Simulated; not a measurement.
# Scatterers in a linear Au chain, part 2 of 5

Aim: how strongly do single defects scatter electrons in this chain?

DFT PBE, plane waves, PAW; relaxation of a chain's period (the session's first sound run).

So far. Step 2 (The relaxed wire): The cell's length comes to 2.581 Å with no moment.

### 3. The perfect wire

This step: DFT PBE, plane waves, PAW; channels and complex bands of a perfect chain.

At the relaxed period the Bloch states of the perfect chain are found at each energy: those that move forward count the open channels, and those that decay describe how a disturbance dies away inside the wire itself. An energy step of 0.035 eV is under the 0.039 eV that the program asks for its thermal average at 300 K.

The input, input.yaml:

```yaml
crystal:
  lattice:
    - [7.5, 0.0, 0.0]
    - [0.0, 7.5, 0.0]
    - [0.0, 0.0, 2.5813612849]
  atoms:
    - { symbol: Au, position: [0.5, 0.5, 0.0] }
kpoints:
  mp_grid: { grid: [1, 1, 31] }
scf:
  occupations: { method: fermi_dirac, width: 0.05 }
hamiltonian:
  xc: pbe
output:
  transmission:
    e_range: [-2, 2]
    de: 0.035
    kmesh: [1, 1]
    reduced_basis: true
    leads: [[0, 0]]
```

Run with:

```console
$ dft run input.yaml --threads 4 --pin off --max-ram 8192MiB --backend cpu --events-out ev --progress --plain --runs-dir out
```

Numbers of over 12 decimals in the logs are rounded to 6 here.

The program printed:

```text
[...]
Crystal: 1 atoms, lattice volume = 145.202 Å³
Basis set: ecut = 420 eV, 2857 PW (Γ)
Bands: 14, of which v1, the nominal top of the filled ones, is band 10 counted from 1 (9 counted from 0)
Symmetry: 16 space group operations
[...]
k-points: 16 of 31
[...]
SCF iter   1: F=—  HF=-13147.859855 eV  |F-HF|=—  |Δ(HF+E_count)|=         —  Δρ=2.89e-3  dr2=1.33e-2  ethr=1.77e-3  ⟨swp⟩=5.9  Hψ=1248  notcnv=0
[...]
SCF iter   6: F=-13147.859193 eV  HF=-13147.859193 eV  |F-HF|=2.16e-10  |Δ(HF+E_count)|=   2.60e-8  Δρ=6.67e-7  dr2=3.67e-10  ethr=2.57e-10  ⟨swp⟩=3.4  Hψ=821  notcnv=0
SCF 1 converged in 6 iterations: F = -13147.859193 eV  dr2 = 3.67e-10
[...]
transmission: 4 of 24 steps passed
transmission: 8 of 24 steps passed
[...]
transmission: 24 of 24 steps passed
SCF converged after 6 iterations
Free energy (F): -13147.859193 eV
[...]
Internal energy: -13147.845111 eV  (E = F + TS)
E sigma→0 (E₀):  -13147.852152 eV
Entropy (-TS):   -0.014081 eV (-14.081 meV/atom)
Fermi energy:    -3.466667 eV
[...]
--- Band table (eV; the first three rows and the last of 16) ---
  k-point 0: bands = [... 6 lower, -4.9034, -4.5548, -3.5020, -3.5020, 0.8307, 0.8307, 2.4630, 3.8536]
  k-point 1: bands = [... 6 lower, -4.8980, -4.5411, -3.5482, -3.5482, 0.8793, 0.8793, 2.4854, 3.8759]
  k-point 2: bands = [... 6 lower, -4.8820, -4.5000, -3.6799, -3.6799, 1.0191, 1.0191, 2.5525, 3.9427]
  k-point 15: bands = [... 6 lower, -4.3476, -4.3468, -3.6414, 1.1885, 3.2917, 6.2637, 6.2637, 7.6448]
--- Transmission ---
  basis      : 497 plane waves across, 4 finite elements along
  points     : 1, standing for a mesh of 1 x 1
  filling    : by the input's occupations and mesh, since the crystals that have channels conduct as metals do. If one of these is a semiconductor, that mesh has misplaced its level
  energies   : 115 from -2.000000 to 1.990000 eV about the Fermi level, 0.035000 eV apart; the leads are filled to 0.000000 eV, and channels, transmission and decay are at -0.005000 eV
  crystal 0  : Au1, at the sites [0, 0], period 2.5814 Å: whole cells are its period
    offset         : up to 0.0000 Å between an atom of the period and one for which it stands
    filled         : 27.3 meV over the level at which it is neutral
    channels       : 1.000000e0 a spin
    conductance    : 1.9367e14 S/m² at 300 K; may be off by some 0.1 % by where its bands' edges are placed, 31.4 % from the distance to neutral
```

The job ended after 8 s (4 threads of Arm Neoverse V2, shared host; peak memory 0.44 GiB; 26 s of CPU time).

Numbers from this step:

```yaml
energy_at_zero_smearing: -13147.8522 eV
channels_at_the_energy_nearest_the_fermi_level_one_spin: 1
conductance_of_the_lead_as_this_run_defines_it: 1.406 G₀
band_gap: 0 eV
```

The open channels of the lead, one spin by energy, zero at the Fermi level:

```csv
energy (eV),"open channels of the lead, one spin"
-2.00,3
-1.90,3
-1.79,3
-1.69,3
-1.58,3
-1.48,3
-1.37,5
-1.23,5
-1.12,5
-1.02,6
-0.92,6
-0.81,4
-0.70,4
-0.60,4
-0.49,4
-0.39,4
-0.28,4
-0.18,4
-0.07,3
-0.01,1
0.07,1
0.17,1
0.28,1
0.38,1
0.48,1
0.59,1
0.69,1
0.80,1
0.91,1
1.01,1
1.11,1
1.22,1
1.36,1
1.47,1
1.57,1
1.68,1
1.78,1
1.89,1
1.99,1
```

The slowest values at each energy, most degenerate partners merged, listed up to 1.5 1/Å. Table of Im kz of the slowest decaying states by energy, zero at the Fermi level:

```
energy (eV)  decay 1 (Å⁻¹)  decay 2 (Å⁻¹)  decay 3 (Å⁻¹)  decay 4 (Å⁻¹)
     -2.000          0.624          0.713          0.717           1.47
     -1.790          0.551          0.583          0.587           1.45
     -1.615          0.427          0.432          0.480           1.44
     -1.405          0.375           1.42           1.44              -
     -1.195          0.219           1.40           1.43              -
     -0.985           1.38           1.41              -              -
     -0.810          0.258          0.259           1.36           1.39
     -0.600          0.491          0.491           1.34           1.37
     -0.390          0.618          0.619           1.32           1.35
     -0.215          0.695          0.696           1.30           1.34
     -0.005         0.0630          0.204          0.767          0.768
      0.205          0.172          0.310          0.825          0.826
      0.415          0.228          0.386          0.874          0.874
      0.590          0.261          0.437          0.908          0.908
      0.800          0.292          0.488          0.944          0.944
      1.010          0.316          0.531          0.975          0.975
      1.185          0.332          0.562          0.998          0.999
      1.395          0.346          0.595           1.02           1.02
      1.605          0.356          0.624           1.05           1.05
      1.815          0.363          0.649           1.07           1.07
```

By hand: the program gives 1.9367 × 10^14 S/m² over the cell's cross-section of 56.25 Å² = 5.625 × 10^-19 m², so one cell conducts 1.089 × 10^-4 S. Divided by G0 = 2e²/h = 7.748 × 10^-5 S this is 1.41 G0, a resistance of 9.18 kΩ.

At the computed energy nearest the Fermi level there are 1 channel a spin, and the thermal average gives 1.41 G₀.

### 4. Relaxing the junction, 14 atoms, spin none, defect Cl placed at the side, bridge site

This step: DFT PBE, plane waves, PAW; relaxation of a junction in a chain, ends held.

System of this step: linear Au chain, Cl placed at the side, bridge site. The cell holds 14 atoms: 13 Au and 1 Cl. Cell: a = 7.500 Å, b = 7.500 Å, c = 33.558 Å, α = 90.0°, β = 90.0°, γ = 90.0°. Regions: held atoms, 8 atoms (8 Au); free atoms, 6 atoms (5 Au and 1 Cl). Vacuum lies along a and b. The structure's axis is c.

6 atoms at the defect are free to relax, while 8 stay where the perfect chain has them, so that the ends still repeat as a lead.

The input, input.yaml:

```yaml
crystal:
  lattice:
    - [7.5, 0.0, 0.0]
    - [0.0, 7.5, 0.0]
    - [0.0, 0.0, 33.5576967037]
  atoms:
    - { symbol: Au, position: [0.5, 0.5, 0.0] }
    - { symbol: Au, position: [0.5, 0.5, 0.076923077] }
    - { symbol: Au, position: [0.5, 0.5, 0.153846154] }
    - { symbol: Au, position: [0.5, 0.5, 0.230769231] }
    - { symbol: Au, position: [0.5, 0.5, 0.307692308] }
    - { symbol: Au, position: [0.5, 0.5, 0.384615385] }
    - { symbol: Au, position: [0.5, 0.5, 0.461538462] }
    - { symbol: Au, position: [0.5, 0.5, 0.538461538] }
    - { symbol: Au, position: [0.5, 0.5, 0.615384615] }
    - { symbol: Au, position: [0.5, 0.5, 0.692307692] }
    - { symbol: Au, position: [0.5, 0.5, 0.769230769] }
    - { symbol: Au, position: [0.5, 0.5, 0.846153846] }
    - { symbol: Au, position: [0.5, 0.5, 0.923076923] }
    - { symbol: Cl, position: [0.5, 0.757506502, 0.499228772] }
kpoints:
  mp_grid: { grid: [1, 1, 2] }
scf:
  occupations: { method: fermi_dirac, width: 0.05 }
hamiltonian:
  xc: pbe
relax:
  constraints: [{ sites: [0, 1, 2, 3, 9, 10, 11, 12] }]
  f_tol: 0.03
  max_steps: 40
```

The program printed:

```text
[...]
Crystal: 14 atoms, lattice volume = 1887.620 Å³
Basis set: ecut = 420 eV, 36929 PW (Γ), exchange–correlation on 108×108×450 points (8 copies of the dense FFT grid, shifted against one another)
Bands: 153, of which v1, the nominal top of the filled ones, is band 127 counted from 1 (126 counted from 0)
Symmetry: 2 space group operations
[...]
k-points: 2
[...]
SCF iter   1: F=—  HF=-172002.580980 eV  |F-HF|=—  |Δ(HF+E_count)|=         —  Δρ=5.12e-3  dr2=2.12e0  ethr=1.77e-3  ⟨swp⟩=8.0  Hψ=1407  notcnv=0  defer=10
[...]
SCF iter  10: F=-172002.483023 eV  HF=-172002.483028 eV  |F-HF|=4.66e-6  |Δ(HF+E_count)|=   1.60e-6  Δρ=1.19e-5  dr2=6.38e-6  ethr=8.86e-9  ⟨swp⟩=4.0  Hψ=870  notcnv=0
SCF 1 converged in 10 iterations: F = -172002.483023 eV  dr2 = 6.38e-6
[...]
relax step   1: F+E_penalty+E_count = -172002.48302350 eV  Δ(F+E_penalty+E_count) = +0.000e0 eV  max|allowed force component| = 1.603e0 eV/Å  Δτ_max = 0.0000 Å  (10 SCF iters, dr2 threshold 2.25e-5 eV, accepted)
[...]
SCF iter   1: F=—  HF=-172002.681760 eV  |F-HF|=—  |Δ(HF+E_count)|=         —  Δρ=3.66e-3  dr2=3.76e-1  ethr=8.67e-5  ⟨swp⟩=2.0  Hψ=1035  notcnv=0  defer=30
eigensolver tolerance schedule calibrated: the retry pair's looser diagonalisation under-reported the residual by θ = 0.41 (0.27/decade); ethr = c·dr2/N_el runs at the constant in force after the calibration composes with the one it found (an armed cap, an earlier calibration), c = 1.4e-2
[...]
SCF iter   2: F=—  HF=-172002.677977 eV  |F-HF|=—  |Δ(HF+E_count)|=   3.78e-3  Δρ=1.86e-3  dr2=1.15e-1  ethr=2.08e-5  ⟨swp⟩=3.0  Hψ=710  notcnv=0  defer=30
[...]
SCF iter   8: F=-172002.649039 eV  HF=-172002.649066 eV  |F-HF|=2.67e-5  |Δ(HF+E_count)|=   3.40e-6  Δρ=1.91e-5  dr2=3.08e-5  ethr=5.52e-9  ⟨swp⟩=2.0  Hψ=822  notcnv=0
SCF 2 converged in 8 iterations: F = -172002.649039 eV  dr2 = 3.08e-5
relax step   2: F+E_penalty+E_count = -172002.64903927 eV  Δ(F+E_penalty+E_count) = -1.660e-1 eV  max|allowed force component| = 3.058e-1 eV/Å  Δτ_max = 0.1933 Å  (8 SCF iters, dr2 threshold 1.00e-4 eV, accepted)
SCF iter   1: F=—  HF=-172002.826170 eV  |F-HF|=—  |Δ(HF+E_count)|=         —  Δρ=2.89e-3  dr2=1.67e-1  ethr=1.14e-3  ⟨swp⟩=4.5  Hψ=839  notcnv=0  defer=29
[...]
SCF iter   9: F=-172002.789765 eV  HF=-172002.789769 eV  |F-HF|=4.38e-6  |Δ(HF+E_count)|=   1.33e-6  Δρ=1.02e-5  dr2=5.40e-6  ethr=2.30e-9  ⟨swp⟩=3.0  Hψ=1124  notcnv=0
SCF 3 converged in 9 iterations: F = -172002.789765 eV  dr2 = 5.40e-6
relax step   3: F+E_penalty+E_count = -172002.78976468 eV  Δ(F+E_penalty+E_count) = -1.407e-1 eV  max|allowed force component| = 5.125e-1 eV/Å  Δτ_max = 0.1939 Å  (9 SCF iters, dr2 threshold 5.85e-6 eV, accepted)
[... from here on, the SCF cycles and remarks between the steps are left out ...]
relax step   4: F+E_penalty+E_count = -172002.97455850 eV  Δ(F+E_penalty+E_count) = -1.848e-1 eV  max|allowed force component| = 5.122e-1 eV/Å  Δτ_max = 0.2000 Å  (9 SCF iters, dr2 threshold 1.64e-5 eV, accepted)
relax step   5: F+E_penalty+E_count = -172003.13828583 eV  Δ(F+E_penalty+E_count) = -1.637e-1 eV  max|allowed force component| = 4.386e-1 eV/Å  Δτ_max = 0.1950 Å  (7 SCF iters, dr2 threshold 1.00e-4 eV, accepted)
relax step   6: F+E_penalty+E_count = -172003.29942445 eV  Δ(F+E_penalty+E_count) = -1.611e-1 eV  max|allowed force component| = 3.406e-1 eV/Å  Δτ_max = 0.1952 Å  (7 SCF iters, dr2 threshold 1.00e-4 eV, accepted)
relax step   7: F+E_penalty+E_count = -172003.47270594 eV  Δ(F+E_penalty+E_count) = -1.733e-1 eV  max|allowed force component| = 3.944e-1 eV/Å  Δτ_max = 0.1935 Å  (7 SCF iters, dr2 threshold 7.00e-5 eV, accepted)
relax step   8: F+E_penalty+E_count = -172003.65874712 eV  Δ(F+E_penalty+E_count) = -1.860e-1 eV  max|allowed force component| = 4.268e-1 eV/Å  Δτ_max = 0.1940 Å  (7 SCF iters, dr2 threshold 9.38e-5 eV, accepted)
relax step   9: F+E_penalty+E_count = -172003.82522080 eV  Δ(F+E_penalty+E_count) = -1.665e-1 eV  max|allowed force component| = 3.017e-1 eV/Å  Δτ_max = 0.1956 Å  (7 SCF iters, dr2 threshold 1.00e-4 eV, accepted)
relax step  10: F+E_penalty+E_count = -172003.91827309 eV  Δ(F+E_penalty+E_count) = -9.305e-2 eV  max|allowed force component| = 3.437e-1 eV/Å  Δτ_max = 0.1951 Å  (7 SCF iters, dr2 threshold 4.55e-5 eV, accepted)
relax step  11: F+E_penalty+E_count = -172003.96863235 eV  Δ(F+E_penalty+E_count) = -5.036e-2 eV  max|allowed force component| = 1.306e-1 eV/Å  Δτ_max = 0.2000 Å  (7 SCF iters, dr2 threshold 5.90e-5 eV, accepted)
relax step  12: F+E_penalty+E_count = -172003.98805349 eV  Δ(F+E_penalty+E_count) = -1.942e-2 eV  max|allowed force component| = 2.627e-2 eV/Å  Δτ_max = 0.2000 Å  (9 SCF iters, dr2 threshold 2.46e-6 eV, accepted)
relax step  13: F+E_penalty+E_count = -172003.98805522 eV  Δ(F+E_penalty+E_count) = -1.730e-6 eV  max|allowed force component| = 2.634e-2 eV/Å  Δτ_max = 0.0000 Å  (4 SCF iters, accepted)
relax step  14: F+E_penalty+E_count = -172003.99000116 eV  Δ(F+E_penalty+E_count) = -1.946e-3 eV  max|allowed force component| = 4.804e-2 eV/Å  Δτ_max = 0.1159 Å  (10 SCF iters, accepted)
relax step  15: F+E_penalty+E_count = -172003.99036568 eV  Δ(F+E_penalty+E_count) = -3.645e-4 eV  max|allowed force component| = 2.937e-2 eV/Å  Δτ_max = 0.0433 Å  (8 SCF iters, dr2 threshold 2.31e-6 eV, accepted)
[...]
SCF iter   4: F=-172003.990366 eV  HF=-172003.990366 eV  |F-HF|=8.99e-9  |Δ(HF+E_count)|=   1.93e-8  Δρ=5.62e-7  dr2=1.24e-8  ethr=3.94e-11  ⟨swp⟩=3.0  Hψ=956  notcnv=0
SCF 16 converged in 4 iterations: F = -172003.990366 eV  dr2 = 1.24e-8
relax step  16: F+E_penalty+E_count = -172003.99036626 eV  Δ(F+E_penalty+E_count) = -5.840e-7 eV  max|allowed force component| = 2.937e-2 eV/Å  Δτ_max = 0.0000 Å  (4 SCF iters, accepted)
SCF converged after 4 iterations
Free energy (F): -172003.990366 eV
[...]
Internal energy: -172003.863339 eV  (E = F + TS)
E sigma→0 (E₀):  -172003.926853 eV
Entropy (-TS):   -0.127027 eV (-9.073 meV/atom)
Fermi energy:    -3.145636 eV
[...]
--- Forces (eV/Å), atoms counted from 1 ---
  atom   1  Au     0.00000000     0.05881423     0.00674742
  atom   2  Au     0.00000000    -0.01863612    -0.05082973
  atom   3  Au     0.00000000    -0.17043562     0.12289313
  atom   4  Au     0.00000000     0.17767822     0.07546330
  atom   5  Au     0.00000000    -0.01433484     0.00168826
  atom   6  Au     0.00000000     0.02881719     0.00198320
  atom   7  Au     0.00000000    -0.02082178    -0.00153584
  atom   8  Au     0.00000000     0.01535697    -0.01633915
  atom   9  Au     0.00000000    -0.02936865     0.00532648
  atom  10  Au     0.00000000    -0.13478811    -0.06082092
  atom  11  Au     0.00000000     0.21369685    -0.13744172
  atom  12  Au     0.00000000    -0.06111656     0.02419834
  atom  13  Au     0.00000000    -0.04882509     0.01154771
  atom  14  Cl     0.00000000     0.00395640     0.01713361
  max |Σ_I F_I| component: 1.41e-5 eV/Å
--- Relaxed structure (16 steps of the walk, 16 accepted, 0 SCFs on fresh bases) ---
  F+E_penalty+E_count = -172003.99036626 eV   max|allowed force component| = 2.937e-2 eV/Å
  atoms:
    - { symbol: Au, position: [0.5, 0.5, 0.0] }
    - { symbol: Au, position: [0.5, 0.5, 0.076923077] }
    - { symbol: Au, position: [0.5, 0.5, 0.153846154] }
    - { symbol: Au, position: [0.5, 0.5, 0.230769231] }
    - { symbol: Au, position: [0.5, 0.356463, 0.300276] }
    - { symbol: Au, position: [0.5, 0.567555, 0.360414] }
    - { symbol: Au, position: [0.5, 0.560902, 0.436328] }
    - { symbol: Au, position: [0.5, 0.649207, 0.562731] }
    - { symbol: Au, position: [0.5, 0.732843, 0.636283] }
    - { symbol: Au, position: [0.5, 0.5, 0.692307692] }
    - { symbol: Au, position: [0.5, 0.5, 0.769230769] }
    - { symbol: Au, position: [0.5, 0.5, 0.846153846] }
    - { symbol: Au, position: [0.5, 0.5, 0.923077] }
    - { symbol: Cl, position: [0.5, 0.724214, 0.495461] }
```

Wall time 1.9 min (4 threads); peak memory 2.6 GiB; 7.3 min of CPU time.

Step by step:

```csv
step,energy less that of the first step (eV),largest force component (eV/Å)
1,0.0000,1.6029
2,-0.1660,0.3058
3,-0.3067,0.5125
4,-0.4915,0.5122
5,-0.6553,0.4386
6,-0.8164,0.3406
7,-0.9897,0.3944
8,-1.1757,0.4268
9,-1.3422,0.3017
10,-1.4352,0.3437
11,-1.4856,0.1306
12,-1.5050,0.0263
13,-1.5050,0.0263
14,-1.5070,0.0480
15,-1.5073,0.0294
16,-1.5073,0.0294
```

Forces are held to the 2 operations that the run works with; a distortion that breaks them can't arise in this run.

The atoms that moved most (Å):

```csv
atom,dx,dy,dz,length
Au9,0.000,1.746,0.701,1.882
Au8,0.000,1.119,0.814,1.384
Au5,0.000,-1.077,-0.249,1.105
Au7,0.000,0.457,-0.846,0.961
Au6,0.000,0.507,-0.812,0.957
Cl14,0.000,-0.250,-0.126,0.280
```

This step gave:

```yaml
energy_at_zero_smearing: -172003.9269 eV
```

The largest force component on a free atom ends at 0.029 eV/Å, under the limit of 0.03. Cl ends nearest to Au at 2.33 Å and Au at 2.33 Å. 5 atoms of the wire itself, hydrogen apart, moved by over 0.45 Å, up to 1.88 Å.

(Part 2 of 5 ends here.)

[Logs are printed without paths, hosts, clocks, repeated set-up lines and the standing remarks that a program may print on its own settings, such as how far it seeks lower states.]

[Hosts, paths, dates, database ids (printed as entryN), source tags and the programs' standing remarks are cut or masked in the printed files.]
